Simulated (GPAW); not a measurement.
# A GW run on InP (honeycomb monolayer) in GPAW, with inputs changed

A base run on InP (honeycomb monolayer), then changed inputs.

Program: GPAW 26.7.0. Level of theory: LDA and many-body steps on it, plane waves. Results are calculated unless marked as measured.

## Step 1: Starting point

The cell holds 2 atoms: 1 In and 1 P. Cell: a = 4.130 Å, b = 4.130 Å, c = 11.400 Å, α = 90.0°, β = 90.0°, γ = 120.0°. Vacuum lies along c.

Structure file:

```xyz
2
Lattice="4.1299 0.0000 0.0000 -2.0650 3.5766 0.0000 0.0000 0.0000 11.4000" Properties=species:S:1:pos:R:3
In    0.0000    2.3844    5.4666
P     2.0650    1.1922    5.9338
```

The structure was relaxed with LDA. The runs that relaxed it are not among those shown.

## Step 2: Base

This step: GPAW 26.7.0; G0W0 on LDA, plane waves, PAW.

Now the one-shot GW correction: screening in the RPA, then the self-energy of the levels asked for.

Contents of run.py:

```python
import json
import numpy as np
from gpaw.mpi import world
from gpaw.response.g0w0 import G0W0

gw = G0W0('full.gpw',
    filename='gw',
    kpts=[0, 4],
    bands=(7, 11),
    ecut=24,
    nbands=44,
    truncation='2D',
    integrate_gamma='sphere',
    q0_correction=True,
    frequencies={'type': 'nonlinear', 'domega0': 0.15, 'omega2': 15.0},
    eta=0.1,
    nblocksmax=True)
gw.calculate()
res = {mode: {k: v for k, v in r.items() if k != 'sigma_eskwn'}
       for mode, r in gw.all_results.items()}

if world.rank == 0:
    with open('result.json', 'w') as f:
        json.dump(res, f, default=lambda x: x.tolist())
```

The run is started by

```
$ mpirun -n 8 gpaw python run.py
```

Numbers of over 12 decimals in the logs are rounded to 6 here.

The log of the run:

```text
Using integrator: PointIntegrator
NonLinearFrequencyDescriptor(from 0.000 to 36.387 eV, 122 points)
Nonperiodic BCs:  [False False  True]
Using integrator: PointIntegrator
NonLinearFrequencyDescriptor(from 0.000 to 36.387 eV, 122 points)
Nonperiodic BCs:  [False False  True]
Applying analytical 2D correction to W:
    Evaluating Gamma point contribution to W on a 17x17x1 grid
  ___  _ _ _
 |   || | | |
 | | || | | |
 |__ ||_____|
 |___|

BZ k-points: Symmetries present (total): 6

  [... matrices ...]
36 k-points: 6 x 6 x 1 Monkhorst-Pack grid + [1/12,1/12,0.000000]
7 k-points in the irreducible part of the Brillouin zone
       k-points in crystal coordinates                weights
   0:     0.00000000    0.00000000    0.00000000          1/36
   1:     0.16666667    0.00000000    0.00000000          6/36
   2:     0.33333333   -0.16666667    0.00000000          6/36
   3:     0.33333333    0.00000000    0.00000000          6/36
   4:     0.33333333    0.33333333    0.00000000          2/36
   5:     0.50000000    0.33333333    0.00000000         12/36
   6:     0.50000000    0.50000000    0.00000000          3/36

Distributing spins, k-points and bands (1 x 2 x 4) over 2 processes
Number of blocks: 4

Quasi particle states:
k-points (IBZ indices): [0, 4]
Band range: (7, 11)
  [... matrices ...]
Computational parameters:
Plane wave cut-off: 24 eV
Number of bands: 44
Coulomb cutoff: 2D
Broadening: 0.1 eV

fxc modes: GW
Kernel: RPA
Using full-frequency real axis integration
Summing all q:

Calculating screened Coulomb potential
2D Coulomb truncation
NonLinearFrequencyDescriptor(from 0.000 to 36.387 eV, 122 points)
Removing empty qpoint cache files...

Calculating chi0 body with:
    Ground state adapter containing:
    Number of spins: 1
    Number of kpoints: 36
    Number of irreducible kpoints: 7
    Number of completely occupied states: 9
    Number of partially occupied states: 9
    Occupied states memory: 3.391479 M / cpu

    Linear response parametrization:
    q_c: [1.3877787807814457e-17, 1.3877787807814457e-17, 0.0]
    Number of frequency points: 122
    Planewave cutoff: 24.0
    Number of bands: 44
    Number of planewaves: 51
    Broadening (eta): 0.1
    comm.size: 8
    kncomm.size: 2
    blockcomm.size: 4

    Memory estimate of potentially large arrays:
        chi0_wGG: 1.210487 M / cpu
Integrating chi0 body.

Symmetries of q_c:
    Direct symmetries (Uq -> q): 6
    Indirect symmetries (TUq -> q): 6
In total 12 allowed symmetries.

  [... matrices ...]
7 groups of equivalent kpoints. 80.555556% reduction.

Integral kind: spectral function
Integrating chi0 head and wings.

Symmetries of q_c:
    Direct symmetries (Uq -> q): 6
    Indirect symmetries (TUq -> q): 6
In total 12 allowed symmetries.

  [... matrices ...]
7 groups of equivalent kpoints. 80.555556% reduction.

Integral kind: spectral function wings

Calculating chi0 body with:
    Ground state adapter containing:
    Number of spins: 1
    Number of kpoints: 36
    Number of irreducible kpoints: 7
    Number of completely occupied states: 9
    Number of partially occupied states: 9
[... the further q-points ...]

Results:
f:      Occupation numbers
eps:     KS-eigenvalues [eV]
vxc:     KS vxc [eV]
exx:     Exact exchange [eV]
sigma:   Self-energies [eV]
dsigma:  Self-energy derivatives
Z:       Renormalization factors
qp:      QP-energies [eV]

k-point 0 (0): (0.000, 0.000, 0.000)                GW
band       f     eps     vxc     exx   sigma  dsigma       Z      qp
                                                                   GW
   7   1.000  -2.657 -15.463 -16.998   1.695  -0.377   0.726  -2.541
   8   1.000  -2.657 -15.463 -16.998   1.695  -0.377   0.726  -2.541
   9   0.000  -1.307 -13.913  -9.840  -2.068  -0.362   0.734   0.165
  10   0.000   1.220  -6.666  -3.565  -2.098  -0.339   0.747   1.969

k-point 1 (4): (0.333, 0.333, 0.000)                GW
band       f     eps     vxc     exx   sigma  dsigma       Z      qp
                                                                   GW
   7   1.000  -5.631 -12.370 -15.181   2.615  -0.521   0.657  -5.760
   8   1.000  -2.501 -12.611 -14.402   1.654  -0.433   0.698  -2.597
   9   0.000  -0.384 -10.350  -6.453  -2.220  -0.385   0.722   0.826
  10   0.000   2.924  -7.673  -3.757  -2.779  -0.350   0.741   3.766
```

Run time: 15 s. Hardware: 8 MPI ranks of AMD EPYC 7R43, shared host; peak memory 2.4 GiB; 2 min of CPU time.

Numbers from this step:

```yaml
g0w0_gap_on_the_points_computed: 2.706 eV
least_direct_g0w0_gap_on_the_computed_points: 2.706 eV
z_at_the_valence_top: 0.7261
z_at_the_conduction_bottom: 0.7344
starting_gap_on_the_mesh: 1.194 eV
k_of_the_valence_top: 0, 0, 0
k_of_the_conduction_bottom: 0, 0, 0
```

The gap on the mesh goes from 1.19 eV to 2.71 eV, a correction of +1.51 eV.

## Step 3: Point off the mesh

Edit run.py of step 2 so:

```diff
@@ -7,6 +7,6 @@
     filename='gw',
-    kpts=[0, 4],
+    kpts=[[0.137, 0.291, 0]],
     bands=(7, 11),
-    ecut=24,
-    nbands=44,
+    ecut=32,
+    nbands=69,
     truncation='2D',
```

The run is started by

```
$ mpirun -n 8 gpaw python run.py
```

The log of the run:

```text

--- the script ended with ---
ValueError: Could not find k-point: [0.137, 0.291, 0]
```

Wall time 14 s (8 MPI ranks); peak memory 1.5 GiB.

The run stopped with an error after 14 s.

The program's words: ValueError: Could not find k-point: [0.137, 0.291, 0]

The fault put into this input: point off the mesh.

## Step 4: The runs together

Times are wall times on 8 MPI ranks of AMD EPYC 7R43, shared host, good to a factor of about two.

```
 run   mesh  bands  screening cutoff (eV)  DFT gap (eV)  gap on the mesh (eV)  direct (eV)  time
base  6×6×1     44                     24         1.194                 2.706        2.706  15 s
```

## Step 5: Results

```json
{
  "base": "2.706 eV",
  "known limits": "not at the basis limit; no spin-orbit coupling"
}
```

What this shows: Bands and cutoff are finite, so the gap is not at the basis limit. The miss can reach some tenths of an eV and take either sign; the mesh is an error of its own. These stock PAW sets were not made for GW. In the G0W0 run levels were corrected at 2 k points alone, so a gap called «on the mesh» is the least over those, and an edge elsewhere would be missed. Mesh or cutoff lie under what a gap needs, so these runs test behaviour and cost; their gaps are not to be quoted. The many-body steps are scalar-relativistic: spin-orbit coupling is not in them.

[Paths, hosts, dates, memory and timing lines, banners, echoed tables and standing remarks are left out of the program output.]

[Logs are printed without paths, hosts, clocks, repeated set-up lines and the standing remarks that a program may print on its own settings, such as how far it seeks lower states.]

[Runs of the session that timed out or met a known fault of the program may be left out.]

[Hosts, paths, dates, database ids (printed as entryN), source tags and the programs' standing remarks are cut or masked in the printed files.]
